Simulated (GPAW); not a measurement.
**Near-edge structure at the In K edge of YIn (Pm-3m)**

Aim: the near-edge shape at the In K edge of YIn (Pm-3m), and what the core hole does to it.

Main program and level: GPAW 26.7.0; X-ray absorption from dipole matrix elements to empty bands, plane-wave PAW LDA.

### Step 1. The structure

The structure is cubic, space group Pm-3m (No. 221). The conventional cell has a = 3.810 Å, b = 3.810 Å, c = 3.810 Å, α = 90.00°, β = 90.00°, γ = 90.00°. In has 8 Y at 3.30 Å nearest. Nearest to Y lie 8 In at 3.30 Å. Farther neighbours are not listed.

Structure file:

```
In Y
1.0
     3.81000    0.00000    0.00000
     0.00000    3.81000    0.00000
     0.00000    0.00000    3.81000
In Y
1 1
Direct
  0.00000 0.00000 0.00000
  0.50000 0.50000 0.50000
```

### Step 2. Ground state of the crystal

The ground state comes first: it tells whether the system has a gap, which decides how the excited electron is treated.

scf.py

```python
import numpy as np
from ase import Atoms
from ase.parallel import parprint, paropen
from gpaw import GPAW, PW, FermiDirac, Mixer, MixerDif, setup_paths
from gpaw.test import gen
setup_paths.insert(0, '.')
gen('In', name='nch1s', xcname='LDA', corehole=(1, 0, 0), write_xml=True)
from gpaw.mpi import world
world.barrier()

atoms = Atoms('InY',
    cell=[[3.81, 0, 0],
     [0, 3.81, 0],
     [0, 0, 3.81]],
    scaled_positions=[[0, 0, 0],
     [0.5, 0.5, 0.5]],
    pbc=True)
atoms.calc = calc = GPAW(legacy_gpaw=True, mode=PW(430), xc='LDA', setups={0: 'nch1s'},
    kpts={'size': (7, 7, 7), 'gamma': True}, occupations=FermiDirac(0.05),
    charge=0, mixer=Mixer(0.1, 5, 50), maxiter=150,
    convergence={'density': 0.0001}, txt='scf.txt')
energy = atoms.get_potential_energy() + calc.get_reference_energy()
ef = calc.get_fermi_level()
out = dict(energy=energy, fermi=ef, forces=atoms.get_forces().tolist())
parprint(f'all-electron energy {energy:.4f} eV, Fermi level {ef:.4f} eV')
ev = np.array([[calc.get_eigenvalues(k, s) for k in range(len(calc.get_ibz_k_points()))] for s in range(calc.get_number_of_spins())])
out['homo'], out['lumo'], out['counts'] = ev[ev < ef].max(), ev[ev > ef].min(), sorted(set((ev < ef).sum((0, 2)).tolist()))
out['filled'] = (ev[:, 0] < ef).sum(1).tolist()
import json
with paropen('out.json', 'w') as f:
    json.dump(out, f)
```

Run with:

```
> OMP_NUM_THREADS=1 mpirun -n 4 gpaw python scf.py
```

Numbers of over 12 decimals in the logs are rounded to 6 here.

Log:

```text
Input parameters:
  convergence: {density: 0.0001}
  kpts: {gamma: True,
         size: (7, 7, 7)}
  maxiter: 150
  mixer: {backend: pulay,
          beta: 0.1,
          method: separate,
          nmaxold: 5,
          weight: 50}
  mode: {ecut: 430.0,
         name: pw}
  occupations: {fixmagmom: False,
                name: fermi-dirac,
                width: 0.05}
  setups: {0: nch1s}

Initialize ...

[... PAW data sets ...]

Reference energy: -251822.176845  # eV

Spin-paired calculation

[... convergence settings ...]
Symmetries present (total): 48
  [... symmetry matrices ...]

343 k-points: 7 x 7 x 7 Monkhorst-Pack grid
20 k-points in the irreducible part of the Brillouin zone
       k-points in crystal coordinates                weights
   0:     0.00000000    0.00000000    0.00000000          1/343
   1:     0.14285714    0.00000000    0.00000000          6/343
   2:     0.14285714    0.14285714    0.00000000         12/343
   3:     0.14285714    0.14285714    0.14285714          8/343
   4:     0.28571429    0.00000000    0.00000000          6/343
   5:     0.28571429    0.14285714    0.00000000         24/343
   6:     0.28571429    0.14285714    0.14285714         24/343
   7:     0.28571429    0.28571429    0.00000000         12/343
   8:     0.28571429    0.28571429    0.14285714         24/343
   9:     0.28571429    0.28571429    0.28571429          8/343
          ...
  19:     0.42857143    0.42857143    0.42857143          8/343

Wave functions: Plane wave expansion
  Cutoff energy: 430.000 eV
  Number of coefficients (min, max): 1094, 1141
  Pulay-stress correction: 0.000000 eV/Ang^3 (de/decut=0.000000)
  Using FFTW library
  Wavefunction extrapolation:
    Improved wavefunction reuse through dual PAW basis

Occupation numbers: Fermi-Dirac:
  width: 0.0500  # eV

Eigensolver
   Davidson(niter=2)

Densities:
  Coarse grid: 20*20*20 grid
  Fine grid: 40*40*40 grid
  Total Charge: 0.000000

Density mixing:
  Method: separate
  Backend: pulay
  Linear mixing parameter: 0.1
  old densities: 5
  Width of damping distribution: 1.1
  Damping of long wavelength oscillations: 50

[... Hamiltonian set-up ...]
Number of atoms: 2
Number of atomic orbitals: 22
Number of bands in calculation: 19
Number of valence electrons: 24
Bands to converge: occupied

... initialized

Initializing position-dependent things.

Density initialized from atomic densities
Creating initial wave functions:
  19 bands from LCAO basis set

Positions:
   0 In     0.000000    0.000000    0.000000    ( 0.0000,  0.0000,  0.0000)
   1 Y      1.905000    1.905000    1.905000    ( 0.0000,  0.0000,  0.0000)

Unit cell:
           periodic     x           y           z      points  spacing
  1. axis:    yes    3.810000    0.000000    0.000000    20     0.1905
  2. axis:    yes    0.000000    3.810000    0.000000    20     0.1905
  3. axis:    yes    0.000000    0.000000    3.810000    20     0.1905

  Lengths:   3.810000   3.810000   3.810000
  Angles:   90.000000  90.000000  90.000000

Effective grid spacing dv^(1/3) = 0.1905

iter:   1    -9.809922
iter:   2    -9.764740   -2.17  -1.46
iter:   3    -9.667801   -1.69  -1.51
iter:   4    -9.675446   -3.01  -2.16
iter:   5    -9.675150c  -3.61  -2.18
iter:   6    -9.655392   -3.01  -2.25
iter:   7    -9.655709   -4.63  -2.87
iter:   8    -9.654976c  -4.66  -2.83
iter:   9    -9.654663c  -4.21  -3.04
iter:  10    -9.654609c  -5.67  -3.79
iter:  11    -9.654569c  -6.15  -3.92
iter:  12    -9.654554c  -6.28  -3.91
iter:  13    -9.654547c  -6.71  -4.07c
iter:  14    -9.654546c  -7.69c -4.40c

Converged after 14 iterations.

Dipole moment: (0.000000, -0.000000, -0.000000) |e|*Ang

Energy contributions relative to reference atoms: (reference = -251822.176845)

Kinetic:         +3.574735
Potential:       -2.938812
External:        +0.000000
XC:             -10.412658
Entropy (-ST):   -0.009800
Local:           +0.127089
SIC:             +0.000000
--------------------------
Free energy:     -9.659446
Extrapolated:    -9.654546

Showing only first 2 kpts
 Kpt  Band  Eigenvalues  Occupancy
  0    10      6.85807    1.99513
  0    11      6.85807    1.99513
  0    12      9.91004    0.00000
  0    13      9.91004    0.00000

  1    10      6.48517    2.00000
  1    11      6.92684    1.98086
  1    12      9.01415    0.00000
  1    13      9.01415    0.00000

Fermi level: 7.15882

No gap
No difference between direct/indirect transitions

Forces in eV/Ang:
  0 In   -0.00000    0.00000    0.00000
  1 Y    -0.00000   -0.00000    0.00000
Scalar-relativistic atomic LDA calculation for In (Indium, Z=49)
Core hole in 1s state (1s occupation: 2.0)
750 radial gridpoints.
|------------------------------------------------|
|------------------------------------------------|
[... the atom generator's iteration count ...]

Energy contributions:
-------------------------
Kinetic:    +6115.706985
XC:          -154.227029
Potential: -11835.281838
-------------------------
Total:      -5873.801881

state      eigenvalue         ekin         rmax
-----------------------------------------------
1s^2.0 : -1017.581163  1293.631098        0.019
2s^2.0 :  -152.446255   268.061049        0.109
2p^6.0 :  -137.031768   255.000706        0.087
3s^2.0 :   -28.909165    75.654698        0.316
3p^6.0 :   -23.842856    70.276235        0.309
3d^10.0:   -15.913640    63.755979        0.258
4s^2.0 :    -4.386138    20.023956        0.769
4p^6.0 :    -2.868927    16.821852        0.815
4d^10.0:    -0.688051    10.519707        0.931
5s^2.0 :    -0.311406     2.273089        2.145
5p^1.0 :    -0.099218     1.069591        2.831
-----------------------------------------------
(units: Bohr and Hartree)

Generating PAW setup
Kinetic energy of the core from tauc = 6169.397022
Cutoffs:
rc(s)=2.240
rc(p)=2.350
rc(d)=2.170
rc(vbar)=2.230
rc(comp)=2.150
rc(nct)=2.350

Kinetic energy of the core states: 6004.894149
Charge: 0.0
Core electrons: 36.0
Valence electrons: 13.0
Pseudo-core charge: 0.566428
Shape function alpha=2.163
Pseudo-electron charge 6.831912
state    eigenvalue         norm
--------------------------------
5s(2) :    -0.311406     1.087807
*s    :     0.688594
5p(1) :    -0.099218     1.008179
*p    :     0.900782
4d(10):    -0.688051     0.308169
*d    :     0.311949
--------------------------------

Diagonalizing with gridspacing h=0.050

state   all-electron     PAW
-------------------------------
5s:      -0.311406    -0.312130
5p:      -0.099218    -0.099945
4d:      -0.688051    -0.689005
*f:                    0.063553
-------------------------------
all-electron energy -251831.8314 eV, Fermi level 7.1588 eV
```

Run time: 4.5 s. Hardware: 4 MPI ranks of Arm Neoverse V2, shared host; peak memory 0.17 GiB; 18 s of CPU time.

The mesh shows no gap, so the system is treated as a metal and the core electron is put at the Fermi level (neutral cell).

### Step 3. Spectrum without a core hole, In atom 1

Without a hole the spectrum is the empty density of states of the right symmetry on the absorber, weighted by matrix elements. It needs only the small cell and serves as the baseline. The data set with a hole of occupation 0 only carries the core orbital.

The absorber has 8 Y at 3.30 Å and 6 In at 3.81 Å (cube and octahedron, as in bcc, site symmetry m-3m).

xas.py

```python
import numpy as np
from ase import Atoms
from ase.parallel import parprint, paropen
from gpaw import GPAW, PW, FermiDirac, Mixer, MixerDif, setup_paths
from gpaw.test import gen
setup_paths.insert(0, '.')
gen('In', name='nch1s', xcname='LDA', corehole=(1, 0, 0), write_xml=True)
from gpaw.mpi import world
world.barrier()

atoms = Atoms('InY',
    cell=[[3.81, 0, 0],
     [0, 3.81, 0],
     [0, 0, 3.81]],
    scaled_positions=[[0, 0, 0],
     [0.5, 0.5, 0.5]],
    pbc=True)
atoms.calc = calc = GPAW(legacy_gpaw=True, mode=PW(430), xc='LDA', setups={0: 'nch1s'},
    kpts={'size': (9, 9, 9), 'gamma': True}, occupations=FermiDirac(0.1),
    charge=0, mixer=Mixer(0.1, 5, 50), maxiter=150,
    convergence={'density': 0.0001}, txt='scf.txt')
energy = atoms.get_potential_energy() + calc.get_reference_energy()
ef = calc.get_fermi_level()
out = dict(energy=energy, fermi=ef, forces=atoms.get_forces().tolist())
parprint(f'all-electron energy {energy:.4f} eV, Fermi level {ef:.4f} eV')
ev = np.array([[calc.get_eigenvalues(k, s) for k in range(len(calc.get_ibz_k_points()))] for s in range(calc.get_number_of_spins())])
out['homo'], out['lumo'], out['counts'] = ev[ev < ef].max(), ev[ev > ef].min(), sorted(set((ev < ef).sum((0, 2)).tolist()))
out['filled'] = (ev[:, 0] < ef).sum(1).tolist()

from ase.units import Ha
from gpaw.xas import dipole_matrix_elements
nb = int(calc.get_number_of_electrons() / 2) + 41
top = nb
nscf = calc.fixed_density(kpts={'size': (7, 7, 7), 'gamma': True},
    convergence={'eigenstates': 1.0}, txt='nscf.txt')
nscf.diagonalize_full_hamiltonian(nbands=nb)
cell = atoms.cell.array
ops = [cell.T @ U.T @ np.linalg.inv(cell.T) for U in nscf.wfs.kd.symmetry.op_scc]
E = np.arange(-25, 34, 0.1)
fwhm = np.interp(E, [4, 25], [7.91, 7.91])
Y, X, zero, highest = 0, 0, 1e9, 1e9
for spin in range(nscf.get_number_of_spins()):
    wfs = nscf.wfs
    A = dipole_matrix_elements(wfs.setups[0])
    eps = np.zeros((wfs.kd.nibzkpts, nb))
    d = np.zeros((3, A.shape[1], wfs.kd.nibzkpts, nb), complex)
    for kpt in wfs.kpt_u:
        if kpt.s == spin and 0 in kpt.P_ani:
            eps[kpt.k] = kpt.eps_n * Ha
            d[:, :, kpt.k] = (kpt.weight * wfs.nspins / 2) ** 0.5 * np.inner(A, kpt.P_ani[0])
    world.sum(eps)
    world.sum(d)
    T = np.einsum('amkn,bmkn->abkn', d, d.conj()).real
    T = sum(np.einsum('ai,ijkn,bj->abkn', R, T, R) for R in ops) / len(ops)
    empty = eps > ef
    zero, highest = min(zero, eps[empty].min()), min(highest, eps[:, top - 1].min())
    lines = [(eps, T, empty)] if spin == 0 else lines + [(eps, T, empty)]
for eps, T, empty in lines:
    f = np.einsum('aakn->akn', T).reshape(3, -1)
    x = eps.ravel() - zero
    w = np.interp(x, E, fwhm) / 2.35482
    g = np.exp(-0.5 * ((E[:, None] - x) / w) ** 2) / (w * (2 * np.pi) ** 0.5)
    Y = Y + (f * empty.ravel()) @ g.T
    X = X + (f * ~empty.ravel()) @ g.T
out.update(E=E.round(2).tolist(), xas=Y.tolist(), xes=X.tolist(), zero=zero, valid=highest - zero, nk=len(eps), nb=nb)
for i in range(0, len(E), 10):
    parprint(f'{E[i]:7.2f}', *(f'{v:10.3e}' for v in Y[:, i]))
import json
with paropen('out.json', 'w') as f:
    json.dump(out, f)
```

Run with:

```
> OMP_NUM_THREADS=1 mpirun -n 4 gpaw python xas.py
```

Log:

```text
Input parameters:
  convergence: {density: 0.0001}
  kpts: {gamma: True,
         size: (9, 9, 9)}
  maxiter: 150
  mixer: {backend: pulay,
          beta: 0.1,
          method: separate,
          nmaxold: 5,
          weight: 50}
  mode: {ecut: 430.0,
         name: pw}
  occupations: {fixmagmom: False,
                name: fermi-dirac,
                width: 0.1}
  setups: {0: nch1s}

Initialize ...

[...]
*d    :     0.311949
--------------------------------

Diagonalizing with gridspacing h=0.050

state   all-electron     PAW
-------------------------------
5s:      -0.311406    -0.312130
5p:      -0.099218    -0.099945
4d:      -0.688051    -0.689005
*f:                    0.063553
-------------------------------
all-electron energy -251831.8374 eV, Fermi level 7.1152 eV
[...]
32.00  1.632e-08  1.632e-08  1.632e-08
  33.00  1.526e-08  1.526e-08  1.526e-08
[key lines of the parts left out:]
Converged after 16 iterations.
Dipole moment: (-0.000000, -0.000000, -0.000000) |e|*Ang
Free energy:     -9.681429
Fermi level: 7.11520
```

Wall time 23 s (4 MPI ranks); peak memory 0.32 GiB; 91 s of CPU time.

The In K spectrum, In atom 1, no core hole (energy from the lowest empty level; intensity scaled to a mean of 1 over the first 20 eV):

```csv
E (eV),intensity
-2.0,0.26
-1.4,0.32
-0.8,0.38
-0.2,0.45
0.4,0.51
1.0,0.58
1.6,0.65
2.2,0.72
2.8,0.80
3.4,0.86
4.0,0.93
4.6,0.99
5.2,1.05
5.8,1.10
6.4,1.14
7.0,1.17
7.6,1.18
8.2,1.19
8.8,1.19
9.4,1.18
10.0,1.16
10.6,1.14
11.2,1.12
11.8,1.09
12.4,1.07
13.0,1.05
13.6,1.04
14.2,1.02
14.8,1.02
15.4,1.01
16.0,1.01
16.6,1.01
17.2,1.01
17.8,1.01
18.4,1.00
19.0,1.00
19.6,1.00
20.2,0.99
20.8,0.99
21.4,0.98
22.0,0.98
22.6,0.98
23.2,0.98
23.8,0.98
24.4,0.99
25.0,1.00
25.6,1.01
26.2,1.02
26.8,1.03
27.4,1.03
28.0,1.04
28.6,1.03
29.2,1.02
29.8,1.01
30.4,0.99
31.0,0.96
31.6,0.93
```

Main maxima below 30 eV (height): 8.4 eV (1.19) and 28.0 eV (1.04). A K edge sees empty p states on the absorber.

The same matrix elements for filled bands give the In K emission of In atom 1 (ground-state approximation; energy from the lowest empty level, largest value 1):

```csv
E (eV),emission
-24.00,0.00
-23.25,0.00
-22.50,0.00
-21.75,0.00
-21.00,0.00
-20.25,0.00
-19.50,0.00
-18.75,0.00
-18.00,0.00
-17.25,0.00
-16.50,0.00
-15.75,0.00
-15.00,0.00
-14.25,0.00
-13.50,0.01
-12.75,0.01
-12.00,0.02
-11.25,0.03
-10.50,0.05
-9.75,0.09
-9.00,0.13
-8.25,0.19
-7.50,0.27
-6.75,0.37
-6.00,0.49
-5.25,0.62
-4.50,0.74
-3.75,0.85
-3.00,0.94
-2.25,0.99
-1.50,1.00
-0.75,0.96
0.00,0.88
0.75,0.77
1.50,0.64
2.25,0.51
3.00,0.39
```

Emission maxima: -1.8 eV (1.00).

### Step 4. Supercell without a hole, the energy reference

The photon energy needs a difference of total energies, so the cell and mesh of the coming hole run are first run without a hole.

Edit scf.py of step 2 so:

```diff
@@ -10,11 +10,17 @@
 
-atoms = Atoms('InY',
-    cell=[[3.81, 0, 0],
-     [0, 3.81, 0],
-     [0, 0, 3.81]],
+atoms = Atoms('In4Y4',
+    cell=[[3.81, 3.81, 3.81],
+     [-3.81, 3.81, -3.81],
+     [-3.81, 3.81, 3.81]],
     scaled_positions=[[0, 0, 0],
-     [0.5, 0.5, 0.5]],
+     [0.5, 0.5, 0],
+     [0, 0.5, 0.5],
+     [0.5, 0, 0.5],
+     [0.5, 0, 0],
+     [0, 0.5, 0],
+     [0.5, 0.5, 0.5],
+     [0, 0, 0.5]],
     pbc=True)
 atoms.calc = calc = GPAW(legacy_gpaw=True, mode=PW(430), xc='LDA', setups={0: 'nch1s'},
-    kpts={'size': (7, 7, 7), 'gamma': True}, occupations=FermiDirac(0.05),
+    kpts={'size': (5, 5, 5), 'gamma': True}, occupations=FermiDirac(0.1),
     charge=0, mixer=Mixer(0.1, 5, 50), maxiter=150,
```

Run with:

```
> OMP_NUM_THREADS=1 mpirun -n 4 gpaw python scf.py
```

Log:

```text
Input parameters:
  convergence: {density: 0.0001}
  kpts: {gamma: True,
         size: (5, 5, 5)}
  maxiter: 150
  mixer: {backend: pulay,
          beta: 0.1,
          method: separate,
          nmaxold: 5,
          weight: 50}
  mode: {ecut: 430.0,
         name: pw}
  occupations: {fixmagmom: False,
                name: fermi-dirac,
                width: 0.1}
  setups: {0: nch1s}

Initialize ...

[...]
*s    :     0.688594
5p(1) :    -0.099218     1.008179
*p    :     0.900782
4d(10):    -0.688051     0.308169
*d    :     0.311949
--------------------------------

Diagonalizing with gridspacing h=0.050

state   all-electron     PAW
-------------------------------
5s:      -0.311406    -0.312130
5p:      -0.099218    -0.099945
4d:      -0.688051    -0.689005
*f:                    0.063553
-------------------------------
all-electron energy -1007327.3408 eV, Fermi level 7.1418 eV
[key lines of the parts left out:]
Converged after 18 iterations.
Dipole moment: (0.000000, -0.000000, -0.000000) |e|*Ang
Free energy:    -38.716083
Fermi level: 7.14175
```

Run time: 20 s. Hardware: 4 MPI ranks; peak memory 0.23 GiB; 79 s of CPU time.

Reference energy: -1007327.341 eV with the cores included.

(Part 1 of 2 ends here.)

[Banner, clock and machine lines of the logs are left out without a mark of their own.]

[Logs are printed without paths, hosts, clocks, repeated set-up lines and the standing remarks that a program may print on its own settings, such as how far it seeks lower states.]

[Hosts, paths, dates, database ids (printed as entryN), source tags and the programs' standing remarks are cut or masked in the printed files.]

[Lists of maxima count a maximum above −3 eV only where it reaches 4 % of the highest in the window and stands out from its surroundings by 2 % of it (1.5 % where it reaches 55 %); shoulders and weaker maxima are passed over, and of the rest the first, up to two pre-edge ones and the few strongest are named.]
